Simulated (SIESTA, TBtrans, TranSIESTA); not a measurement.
# Green-function transport: 5 layers of NaF(001) between Nb(100) leads, part 3 of 3

How does 5 layers of NaF(001) between Nb(100) leads carry current as the voltage rises? The current runs along the third cell vector; the first and last atoms are layers of the leads.

SIESTA 5.4.2, TranSIESTA 5.4.2 and TBtrans 5.4.2; PBE, numerical atomic orbitals (DZP), PseudoDojo norm-conserving files converted to PSML; Green functions with half-infinite leads (the session's first sound run).

So far, conductance (G₀): step 4 (transmission at zero bias, case first run) 3.7e-4. Also open channels of the lead: step 4 2.68.

## 6. Self-consistent junction, 0 V: basis = "SZP" and split = 0.3

This step: PBE, numerical atomic orbitals (SZP), PseudoDojo norm-conserving files converted to PSML; open system by non-equilibrium Green functions (TranSIESTA 5.4.2).

Changed here: basis SZP, split 0.3. A smaller basis is cheaper as a rule and a larger one more complete; the conductance shows what that is worth. The electrode was run again at this level first.

Contents of DEV.fdf:

```
SystemLabel DEV
NumberOfAtoms 23
NumberOfSpecies 3
%block ChemicalSpeciesLabel
  1 41 Nb
  2 9 F
  3 11 Na
%endblock ChemicalSpeciesLabel
LatticeConstant 1.0 Ang
%block LatticeVectors
  3.320000 0.000000 0.000000
  0.000000 3.320000 0.000000
  0.000000 0.000000 34.120000
%endblock LatticeVectors
AtomicCoordinatesFormat Ang
%block AtomicCoordinatesAndAtomicSpecies
  0.000000 0.000000 0.830000 1
  1.660000 1.660000 2.490000 1
  0.000000 0.000000 4.150000 1
  1.660000 1.660000 5.810000 1
  0.000000 0.000000 7.470000 1
  1.660000 1.660000 9.130000 1
  1.660000 1.660000 11.630000 2
  0.000000 0.000000 11.630000 3
  0.000000 0.000000 13.930000 2
  1.660000 1.660000 13.930000 3
  1.660000 1.660000 16.230000 2
  0.000000 0.000000 16.230000 3
  0.000000 0.000000 18.530000 2
  1.660000 1.660000 18.530000 3
  1.660000 1.660000 20.830000 2
  0.000000 0.000000 20.830000 3
  1.660000 1.660000 23.330000 1
  0.000000 0.000000 24.990000 1
  1.660000 1.660000 26.650000 1
  0.000000 0.000000 28.310000 1
  1.660000 1.660000 29.970000 1
  0.000000 0.000000 31.630000 1
  1.660000 1.660000 33.290000 1
%endblock AtomicCoordinatesAndAtomicSpecies
XC.Functional GGA
XC.Authors PBE
PAO.BasisSize SZP
PAO.EnergyShift 0.01 Ry
PAO.SplitNorm 0.3
Mesh.Cutoff 300 Ry
ElectronicTemperature 300 K
Spin non-polarized
MaxSCFIterations 200
SCF.MustConverge true
SCF.DM.Tolerance 0.002
SCF.H.Tolerance 0.03 eV
TS.SCF.DM.Tolerance 0.0001
TS.SCF.H.Tolerance 2.205e-04 Ry
SCF.Mixer.Method Pulay
SCF.Mixer.Weight 0.05
SCF.Mixer.History 10
WriteMullikenPop 1
%block kgrid.MonkhorstPack
  8 0 0 0.0
  0 8 0 0.0
  0 0 2 0.0
%endblock kgrid.MonkhorstPack
%block TS.Elecs
  Left
  Right
%endblock TS.Elecs
%block TS.Elec.Left
  HS ELEC.TSHS
  DM-init bulk
  chemical-potential Left
  semi-inf-direction -A3
  electrode-position 1
  bulk true
  Eta 0.0001 eV
  Out-of-core true
  tbt.Out-of-core false
%endblock TS.Elec.Left
%block TS.Elec.Right
  HS ELEC.TSHS
  DM-init bulk
  chemical-potential Right
  semi-inf-direction +A3
  electrode-position end -1
  bulk true
  Eta 0.0001 eV
  Out-of-core true
  tbt.Out-of-core false
%endblock TS.Elec.Right
%block TS.ChemPots
  Left
  Right
%endblock TS.ChemPots
%block TS.ChemPot.Left
  mu V/2
  contour.eq
    begin
      C-Left
      T-Left
    end
%endblock TS.ChemPot.Left
%block TS.Contour.C-Left
  part circle
  from -80.0 eV + V/2 to -10 kT + V/2
  points 40
  method g-legendre
%endblock TS.Contour.C-Left
%block TS.Contour.T-Left
  part tail
  from prev to inf
  points 10
  method g-fermi
%endblock TS.Contour.T-Left
%block TS.ChemPot.Right
  mu -V/2
  contour.eq
    begin
      C-Right
      T-Right
    end
%endblock TS.ChemPot.Right
%block TS.Contour.C-Right
  part circle
  from -80.0 eV - V/2 to -10 kT - V/2
  points 40
  method g-legendre
%endblock TS.Contour.C-Right
%block TS.Contour.T-Right
  part tail
  from prev to inf
  points 10
  method g-fermi
%endblock TS.Contour.T-Right
TS.Elecs.Neglect.Principal true
TS.Contours.Eq.Pole 2.5 eV
%block TS.Contours.nEq
  neq
%endblock TS.Contours.nEq
%block TS.Contour.nEq.neq
  part line
  from -|V|/2 - 5 kT to |V|/2 + 5 kT
  delta 0.02 eV
  method mid-rule
%endblock TS.Contour.nEq.neq
Diag.ParallelOverK true
SaveElectrostaticPotential true
DM.UseSaveDM true
SolutionMethod transiesta
TS.Voltage 0 eV
TS.SCF.dQ.Converge false
TS.Contours.nEq.Eta 0.005 eV
```

Command:

```bash
> OMP_NUM_THREADS=1 mpirun -n 4 siesta DEV.fdf > main.v0.scf0.out
```

The log of the run:

```text
[...]
initatomlists: Number of atoms, orbitals, and projectors:     23   254   339
siesta: k-grid: Number of k-points = 77
ts: Voltage                                         =    0.0000 Volts
Attempting to read DM, EDM from TSDE file... Failed...
Attempting to read DM from file... Failed...
InitMesh: MESH = 36 x 36 x 360 = 466560
[...]
iscf     Eharris(eV)        E_KS(eV)     FreeEng(eV)     dDmax    Ef(eV) dHmax(eV)
[...]
ts-scf:   19   -37185.157025   -37185.190961   -37185.190961  0.000146 -4.380014  0.005170
[...]
ts-scf:   21   -37185.193252   -37185.193040   -37185.193040  0.000032 -4.380014  0.004654
ts-q:   143.861    50.827     1.164    50.827     1.140 -0.817E-02
ts-scf:   22   -37185.191946   -37185.192486   -37185.192486  0.000063 -4.380014  0.002358
[...]
SCF Convergence by DM+H criterion
max |DM_out - DM_in|         :     0.0000630668
max |H_out - H_in|      (eV) :     0.0023583516
     Q(TS) - Q(dev)          :    -0.0081660005
SCF cycle converged after 22 iterations
Total charge                  [Q]  :    248.99183
Excess charge                [dQ]  : -8.16600E-03
siesta:         Total =  -31600.953748
siesta:         Fermi =      -4.380014
Job completed
```

Elapsed: 2.8 min, on 4 MPI ranks of Arm Neoverse V1, shared host; peak memory 1.1 GiB.

This step gave:

| Property | Result |
| --- | --- |
| orbitals | 254 |
| excess charge of the open region | -0.00817 e |

The open region is not held to a fixed charge; it ends 0.0082 electron under neutrality, which is small. The largest force on an atom between the electrode layers and over 3 Å from them is 1.1 eV/Å, so this geometry lies well off its minimum at this level.

## 7. Transmission at zero bias: basis = "SZP" and split = 0.3

This step: PBE, numerical atomic orbitals (SZP), PseudoDojo norm-conserving files converted to PSML; open system by non-equilibrium Green functions (TBtrans 5.4.2).

Contents of TBT.fdf:

```
TS.Voltage 0 eV
%block TBT.k
  16 0 0 0.0
  0 16 0 0.0
  0 0 1 0.0
%endblock TBT.k
%block TBT.Contour.line
  from -1.02 eV to 1.02 eV
  delta 0.04 eV
  method mid-rule
%endblock TBT.Contour.line
TBT.T.Bulk true
TBT.DOS.Gf true
TBT.T.Eig 0
TBT.Elecs.Eta 0.0001 eV
%include DEV.fdf
```

Command:

```bash
> OMP_NUM_THREADS=1 mpirun -n 4 tbtrans TBT.fdf > main.v0.tbt0.out
```

The log of the run:

```text
[set-up: chosen lines alone; mixer, timer, moment and ruler lines and repeats of a warning are left out throughout]
                           *  WELCOME TO TBtrans  *
reinit: Reading from file TBT.fdf
reinit: System Label: DEV
tbt: Number of transport k-points = 130
tbt: Electronic temperature (reference)             =  300.0000 K
tbt: No applied bias
tbt:           >> Electrodes <<
tbt: >> Left
tbt:   Chemical shift                               =    0.000000 eV
tbt:   Electronic temperature                       =  300.000000 K
[...]
tbt:   Chemical shift                               =    0.000000 eV
tbt:   Electronic temperature                       =  300.000000 K
tbt:   Electrode self-energy imaginary Eta          =  0.1000E-03 eV
ts:              >> TBtrans contour <<
 Left principal cell is perfect!
 Right principal cell is perfect!
Region (15): [A]-device
  [ 5 -- 19 ]
  [ 1 -- 4 ]
  [ 20 -- 23 ]
  [ 16 -- 19 ]
Region (3): [TRI] device region
tbt: [memory] sum of electrode and sparse: 5.277 MB
tbt: Estimated file size of DEV.TBT.nc: 6.509 MB
[...]
Currents (ensure entire Fermi function window):
Left -> Right, V [V] / I [A]:  0.00000     V /  0.00000     A
Left -> Right, V [V] / P [W]:  0.00000     V /  0.00000     W
```

Elapsed: 38 s, on 4 MPI ranks; peak memory 0.18 GiB.

This step gave:

| Property | Result |
| --- | --- |
| transmission at the Fermi level | 5.37e-4 |
| open channels of the lead | 2.744 |
| conductance | 7.15e-4 G₀ |
| conductance per area | 5.03e11 S/m² |
| thermopower | -134.0 μV/K |

One spin. The transmission by energy, zero at the Fermi level:

| energy (eV) | transmission |
| --- | --- |
| -1.000 | 3.1e-6 |
| -0.960 | 3.2e-6 |
| -0.880 | 6.9e-6 |
| -0.840 | 5.6e-6 |
| -0.800 | 7.0e-6 |
| -0.720 | 1.4e-5 |
| -0.680 | 1.2e-5 |
| -0.640 | 2.0e-5 |
| -0.560 | 4.3e-5 |
| -0.520 | 1.4e-5 |
| -0.440 | 8.4e-6 |
| -0.400 | 2.7e-5 |
| -0.360 | 1.0e-4 |
| -0.280 | 4.4e-5 |
| -0.240 | 3.4e-5 |
| -0.200 | 3.8e-5 |
| -0.120 | 2.1e-4 |
| -0.080 | 2.3e-4 |
| -0.040 | 2.9e-4 |
| 0.000 | 5.4e-4 |
| 0.040 | 8.7e-4 |
| 0.080 | 0.00151 |
| 0.120 | 0.00537 |
| 0.160 | 0.0148 |
| 0.200 | 0.00609 |
| 0.240 | 0.0115 |
| 0.280 | 0.0163 |
| 0.360 | 0.00161 |
| 0.400 | 0.00592 |
| 0.440 | 0.0189 |
| 0.520 | 0.0316 |
| 0.560 | 0.0321 |
| 0.640 | 0.0446 |
| 0.680 | 0.0464 |
| 0.720 | 0.0426 |
| 0.800 | 0.0386 |
| 0.840 | 0.0394 |
| 0.880 | 0.0442 |
| 0.960 | 0.0636 |
| 1.000 | 0.0746 |

The conductance is 7.1e-4 G0, 1.9 times that of the case first run. That is a thermal mean; T at the Fermi level itself gives 5.4e-4 G0. The thermopower is negative, since T(E) rises through the Fermi level. Per area that is a resistance of 1.99 Ω µm².

## 8. The I-V curve

This step: PBE, numerical atomic orbitals (SZP), PseudoDojo norm-conserving files converted to PSML; open system by non-equilibrium Green functions (SIESTA post-processed).

The currents of all voltages are gathered, beside the estimate that a fixed zero-bias T(E) would give.

The current through one cell, both spins by bias:

| bias (V) | self-consistent (nA) | from the zero-bias transmission (nA) |
| --- | --- | --- |
| 0.000 | 0 | 0 |
| -0.300 | -7.01 | -46.9 |
| -0.600 | -17.4 | -176 |

## 9. Summary of results

```json
{
  "conductance, first run": "3.7e-4 G₀",
  "conductance, basis SZP, split 0.3": "7.1e-4 G₀",
  "current at -0.6 V, basis SZP, split 0.3": "-17.4 nA"
}
```

What this shows: The zero-bias conductance is 3.7e-4 G0; for this first case no current-voltage curve was obtained, because fewer than two biased runs ended. In the case first run the junction passes 0.013 % of what the lead's channels allow, which is tunnelling. At -0.6 V the self-consistent current is 0.099 times what the zero-bias transmission gives. The geometry stands as built, unrelaxed; at zero bias the first case bears forces up to 1.2 eV/Å on atoms away from the electrode layers. The transverse mesh and the energy step were not refined, so the conductance is not shown to be converged. TranSIESTA warns that the electrodes have fewer than the 20 k-points along the current that it recommends. The barrier is strained to the lead's lattice, with one termination and registry; semilocal functionals give it too small a gap. Of the session's 12 records, 5 are not shown: repeated electrode runs and relaxations, cycles of the same form as earlier ones, some side tests of settings, or summaries that rest on unsound runs.

[Logs are printed without paths, hosts, clocks, repeated set-up lines and the standing remarks that a program may print on its own settings, such as how far it seeks lower states.]

[Hosts, paths, dates, database ids (printed as entryN), source tags and the programs' standing remarks are cut or masked in the printed files.]

[The hand estimate by Mott's formula is printed only where it lies within 25 % of the full integral.]
